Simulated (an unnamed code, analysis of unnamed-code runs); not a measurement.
# A hop of H in Y4S3N2 (C2/m), charge +1

How high is the barrier when H changes place in Y4S3N2 (C2/m)? The case: H transfer from N to N, charge +1, in a cell of 108 host atoms with 1 H put in.

Main program and level: unnamed code; plane-wave PAW DFT, PBEsol; nudged elastic band between two relaxed defect structures at fixed charge in a uniform background.

**1. The starting structure**

The cell holds 109 atoms: 48 Y, 36 S, 24 N and 1 H. Cell: a = 11.374 Å, b = 13.329 Å, c = 15.760 Å, α = 83.9°, β = 76.1°, γ = 73.5°. It derives from Y4S3N2 (space group C2/m). Nearest the centre at fractional (0.667, 0.500, 0.500): S104 at 0.00 Å, H109 at 1.35 Å, Y49 at 2.77 Å, Y57 at 2.77 Å, Y85 at 2.77 Å, Y93 at 2.77 Å, Y64 at 2.84 Å, Y74 at 2.84 Å. The cell carries charge +1.

The cell's shortest repeat is 11.4 Å.

**2. Relaxation of the start point, charge +1**

A barrier is counted from a minimum, so both ends are relaxed first. Small random displacements break the symmetry of the ideal sites, so that the defect can distort if it gains by it. The charge of +1 is set by the electron count, and a uniform background keeps the cell neutral.

The input, qp1_c108k1s.start/input.yaml:

```yaml
crystal:
  lattice:
    - [0.0, -11.37446657, 0.0]
    - [-12.77813411, -3.79148886, 0.02476517]
    - [-0.65688509, -3.79148886, -15.28259504]
  atoms:
    - { symbol: "Y", position: [0.25320871, 0.06483267, 0.1755412] }
    - { symbol: "Y", position: [0.08012462, 0.43516733, 0.3244588] }
    - { symbol: "Y", position: [0.14521115, 0.13623343, 0.42813311] }
    - { symbol: "Y", position: [0.18812218, 0.36376657, 0.07186689] }
    - { symbol: S, position: [0.0, 0.0, 0.0] }
    - { symbol: S, position: [0.05808532, 0.21787449, 0.10786956] }
    - { symbol: S, position: [0.27524802, 0.28212551, 0.39213044] }
    - { symbol: "N", position: [0.21463839, 0.03640595, 0.31967887] }
    - { symbol: "N", position: [0.11869494, 0.46359405, 0.18032113] }
    - { symbol: "Y", position: [0.25320871, 0.06483267, 0.6755412] }
    - { symbol: "Y", position: [0.08012462, 0.43516733, 0.8244588] }
    - { symbol: "Y", position: [0.14521115, 0.13623343, 0.92813311] }
    - { symbol: "Y", position: [0.18812218, 0.36376657, 0.57186689] }
    - { symbol: S, position: [0.0, 0.0, 0.5] }
    - { symbol: S, position: [0.05808532, 0.21787449, 0.60786956] }
    - { symbol: S, position: [0.27524802, 0.28212551, 0.89213044] }
    - { symbol: "N", position: [0.21463839, 0.03640595, 0.81967887] }
    - { symbol: "N", position: [0.11869494, 0.46359405, 0.68032113] }
    - { symbol: "Y", position: [0.25320871, 0.56483267, 0.1755412] }
    - { symbol: "Y", position: [0.08012462, 0.93516733, 0.3244588] }
    - { symbol: "Y", position: [0.14521115, 0.63623343, 0.42813311] }
    - { symbol: "Y", position: [0.18812218, 0.86376657, 0.07186689] }
    - { symbol: S, position: [0.0, 0.5, 0.0] }
    - { symbol: S, position: [0.05808532, 0.71787449, 0.10786956] }
    - { symbol: S, position: [0.27524802, 0.78212551, 0.39213044] }
    - { symbol: "N", position: [0.21463839, 0.53640595, 0.31967887] }
    - { symbol: "N", position: [0.11869494, 0.96359405, 0.18032113] }
    - { symbol: "Y", position: [0.25320871, 0.56483267, 0.6755412] }
    - { symbol: "Y", position: [0.08012462, 0.93516733, 0.8244588] }
    - { symbol: "Y", position: [0.14521115, 0.63623343, 0.92813311] }
    - { symbol: "Y", position: [0.18812218, 0.86376657, 0.57186689] }
    - { symbol: S, position: [0.0, 0.5, 0.5] }
    - { symbol: S, position: [0.05808532, 0.71787449, 0.60786956] }
    - { symbol: S, position: [0.27524802, 0.78212551, 0.89213044] }
    - { symbol: "N", position: [0.21463839, 0.53640595, 0.81967887] }
    - { symbol: "N", position: [0.11869494, 0.96359405, 0.68032113] }
    - { symbol: "Y", position: [0.58654204, 0.06483267, 0.1755412] }
    - { symbol: "Y", position: [0.41345796, 0.43516733, 0.3244588] }
    - { symbol: "Y", position: [0.47854449, 0.13623343, 0.42813311] }
    - { symbol: "Y", position: [0.52145551, 0.36376657, 0.07186689] }
    - { symbol: S, position: [0.33333333, 0.0, 0.0] }
    - { symbol: S, position: [0.39141865, 0.21787449, 0.10786956] }
    - { symbol: S, position: [0.60858135, 0.28212551, 0.39213044] }
    - { symbol: "N", position: [0.54797173, 0.03640595, 0.31967887] }
    - { symbol: "N", position: [0.45202827, 0.46359405, 0.18032113] }
    - { symbol: "Y", position: [0.58654204, 0.06483267, 0.6755412] }
    - { symbol: "Y", position: [0.41345796, 0.43516733, 0.8244588] }
    - { symbol: "Y", position: [0.47854449, 0.13623343, 0.92813311] }
    - { symbol: "Y", position: [0.52145551, 0.36376657, 0.57186689] }
    - { symbol: S, position: [0.33333333, 0.0, 0.5] }
    - { symbol: S, position: [0.39141865, 0.21787449, 0.60786956] }
    - { symbol: S, position: [0.60858135, 0.28212551, 0.89213044] }
    - { symbol: "N", position: [0.54797173, 0.03640595, 0.81967887] }
    - { symbol: "N", position: [0.45202827, 0.46359405, 0.68032113] }
    - { symbol: "Y", position: [0.58654204, 0.56483267, 0.1755412] }
    - { symbol: "Y", position: [0.41345796, 0.93516733, 0.3244588] }
    - { symbol: "Y", position: [0.47854449, 0.63623343, 0.42813311] }
    - { symbol: "Y", position: [0.52145551, 0.86376657, 0.07186689] }
    - { symbol: S, position: [0.33333333, 0.5, 0.0] }
    - { symbol: S, position: [0.39141865, 0.71787449, 0.10786956] }
    - { symbol: S, position: [0.60858135, 0.78212551, 0.39213044] }
    - { symbol: "N", position: [0.54797173, 0.53640595, 0.31967887] }
    - { symbol: "N", position: [0.45202827, 0.96359405, 0.18032113] }
    - { symbol: "Y", position: [0.58654204, 0.56483267, 0.6755412] }
    - { symbol: "Y", position: [0.41345796, 0.93516733, 0.8244588] }
    - { symbol: "Y", position: [0.47854449, 0.63623343, 0.92813311] }
    - { symbol: "Y", position: [0.52145551, 0.86376657, 0.57186689] }
    - { symbol: S, position: [0.33333333, 0.5, 0.5] }
    - { symbol: S, position: [0.39141865, 0.71787449, 0.60786956] }
    - { symbol: S, position: [0.60858135, 0.78212551, 0.89213044] }
    - { symbol: "N", position: [0.54797173, 0.53640595, 0.81967887] }
    - { symbol: "N", position: [0.45202827, 0.96359405, 0.68032113] }
    - { symbol: "Y", position: [0.91987538, 0.06483267, 0.1755412] }
    - { symbol: "Y", position: [0.74679129, 0.43516733, 0.3244588] }
    - { symbol: "Y", position: [0.81187782, 0.13623343, 0.42813311] }
    - { symbol: "Y", position: [0.85478885, 0.36376657, 0.07186689] }
    - { symbol: S, position: [0.66666667, 0.0, 0.0] }
    - { symbol: S, position: [0.72475198, 0.21787449, 0.10786956] }
    - { symbol: S, position: [0.94191468, 0.28212551, 0.39213044] }
    - { symbol: "N", position: [0.88130506, 0.03640595, 0.31967887] }
    - { symbol: "N", position: [0.78536161, 0.46359405, 0.18032113] }
    - { symbol: "Y", position: [0.91987538, 0.06483267, 0.6755412] }
    - { symbol: "Y", position: [0.74679129, 0.43516733, 0.8244588] }
    - { symbol: "Y", position: [0.81187782, 0.13623343, 0.92813311] }
    - { symbol: "Y", position: [0.85478885, 0.36376657, 0.57186689] }
    - { symbol: S, position: [0.66666667, 0.0, 0.5] }
    - { symbol: S, position: [0.72475198, 0.21787449, 0.60786956] }
    - { symbol: S, position: [0.94191468, 0.28212551, 0.89213044] }
    - { symbol: "N", position: [0.88130506, 0.03640595, 0.81967887] }
    - { symbol: "N", position: [0.78536161, 0.46359405, 0.68032113] }
    - { symbol: "Y", position: [0.91987538, 0.56483267, 0.1755412] }
    - { symbol: "Y", position: [0.74679129, 0.93516733, 0.3244588] }
    - { symbol: "Y", position: [0.81187782, 0.63623343, 0.42813311] }
    - { symbol: "Y", position: [0.85478885, 0.86376657, 0.07186689] }
    - { symbol: S, position: [0.66666667, 0.5, 0.0] }
    - { symbol: S, position: [0.72475198, 0.71787449, 0.10786956] }
    - { symbol: S, position: [0.94191468, 0.78212551, 0.39213044] }
    - { symbol: "N", position: [0.88130506, 0.53640595, 0.31967887] }
    - { symbol: "N", position: [0.78536161, 0.96359405, 0.18032113] }
    - { symbol: "Y", position: [0.91987538, 0.56483267, 0.6755412] }
    - { symbol: "Y", position: [0.74679129, 0.93516733, 0.8244588] }
    - { symbol: "Y", position: [0.81187782, 0.63623343, 0.92813311] }
    - { symbol: "Y", position: [0.85478885, 0.86376657, 0.57186689] }
    - { symbol: S, position: [0.66666667, 0.5, 0.5] }
    - { symbol: S, position: [0.72475198, 0.71787449, 0.60786956] }
    - { symbol: S, position: [0.94191468, 0.78212551, 0.89213044] }
    - { symbol: "N", position: [0.88130506, 0.53640595, 0.81967887] }
    - { symbol: "N", position: [0.78536161, 0.96359405, 0.68032113] }
    - { symbol: H, position: [0.71423, 0.484996, 0.57218] }
total_charge: 1
basis:
  ecutwfc: 420
  xc_grid: 2
hamiltonian:
  xc: pbesol
kpoints:
  mp_grid: { grid: [1, 1, 1], shift: [0.25, 0.25, 0.25] }
scf:
  occupations: { method: fixed }
  max_iter: 120
output:
  forces: true
relax:
  f_tol: 0.02
  max_steps: 70
  random_displacement: { amplitude: 0.03, seed: 9430 }
```

Started as:

```console
> dft run input.yaml --threads 32 --pin off --max-ram 84787MiB --backend cuda --events-out ev --progress --plain --runs-dir out --max-vram 78GiB
```

The program printed:

```text
[... repeated set-up lines and file paths are left out, and long positions are rounded to six places ...]
[...]
Engine: dft, aarch64-unknown-linux-gnu
[...]
Pseudopotential: Y, paw, valence charge 11, recommended cutoff 420 eV (normal), Y.paw
Pseudopotential: S, paw, valence charge 6, recommended cutoff 420 eV (normal), S.paw
Pseudopotential: N, paw, valence charge 5, recommended cutoff 420 eV (normal), N.paw
Pseudopotential: H, paw, valence charge 1, recommended cutoff 420 eV (normal), H.paw
Functional definition: PBEsol
[...]
Crystal: 109 atoms, lattice volume = 2221.426 Å³
Basis set: ecut = 420 eV, 43387 PW (Γ), exchange–correlation on 160×180×216 points (8 copies of the dense FFT grid, shifted against one another)
[...]
SCF 1 converged in 8 iterations: F = -223344.365121 eV  dr2 = 2.90e-6
[...]
relax step   1: F+E_penalty+E_count = -223344.36512107 eV  Δ(F+E_penalty+E_count) = +0.000e0 eV  max|allowed force component| = 2.822e0 eV/Å  Δτ_max = 0.0000 Å  (8 SCF iters, dr2 threshold 1.00e-5 eV, [...]
[... the SCF cycles and remarks between the steps are left out from here to the last step ...]
relax step   8: F+E_penalty+E_count = -223347.47865228 eV  Δ(F+E_penalty+E_count) = -3.148e-1 eV  max|allowed force component| = 6.400e-1 eV/Å  Δτ_max = 0.1949 Å  (6 SCF iters, dr2 threshold 1.00e-4 e [...]
relax step  11: F+E_penalty+E_count = -223347.42524850 eV  Δ(F+E_penalty+E_count) = +1.798e-1 eV  max|allowed force component| = 5.180e-1 eV/Å  Δτ_max = 0.0987 Å  (6 SCF iters, dr2 threshold 2.36e-5 e [...]
[...]
SCF 13 converged in 6 iterations: F = -223347.623670 eV  dr2 = 2.26e-7
[...]
relax step  14: F+E_penalty+E_count = -223347.62394591 eV  Δ(F+E_penalty+E_count) = -2.762e-4 eV  max|allowed force component| = 1.238e-2 eV/Å  Δτ_max = 0.0041 Å  (6 SCF iters, accepted)
[...]
```

Run time: 15 s. Hardware: 1 × NVIDIA GB200 with 32 threads of Arm Neoverse V2, shared host; peak memory 1.6 GiB.

Relaxation path:

```csv
step,energy less that of the first step (eV),largest force component (eV/Å)
1,0.0000,2.8219
3,-1.4623,0.8026
5,-2.0505,2.0847
7,-2.7987,4.0233
9,-3.2301,0.3537
11,-3.0601,0.5180
13,-3.2585,0.0388
14,-3.2588,0.0124
```

Relaxation step 11 was tried and not accepted.

The atoms that moved most (Å, from the sites as typed, ahead of the random displacement, the mean shift of all atoms taken out):

```csv
atom,dx,dy,dz,length
H109,-0.490,-1.126,-0.747,1.437
Y85,0.129,0.012,0.131,0.184
Y64,-0.064,0.152,-0.037,0.169
Y100,-0.064,-0.131,-0.037,0.150
N90,-0.041,0.011,0.084,0.094
Y47,0.022,0.026,-0.025,0.042
Y75,0.023,0.021,0.018,0.036
S95,0.016,0.011,0.029,0.035
```

Neighbours of H109 at the end:

```csv
atom,distance (Å)
N90,1.049
Y64,2.311
Y100,2.312
Y85,2.340
S105,2.493
S104,2.652
S32,2.653
Y83,3.235
Y93,3.267
```

Among the atoms that came to bonding distance: N90–H109 1.05 Å (from 2.02).

This step gave:

```yaml
free_energy: -223347.6239 eV
r_m_s_move_of_the_farther_half_of_the_atoms: 0.01063 Å
largest_move_from_the_ideal_geometry_of_this_structure_a_common_shift_of_the_far_atoms_taken_out: 1.453 Å
```

The relaxation gained 3.259 eV and ended with a largest force component of 0.012 eV/Å.

(Continued in part 2 of 4.)

[Logs are printed without paths, hosts, clocks, repeated set-up lines and the standing remarks that a program may print on its own settings, such as how far it seeks lower states.]

[Hosts, paths, dates, database ids (printed as entryN), source tags and the programs' standing remarks are cut or masked in the printed files.]
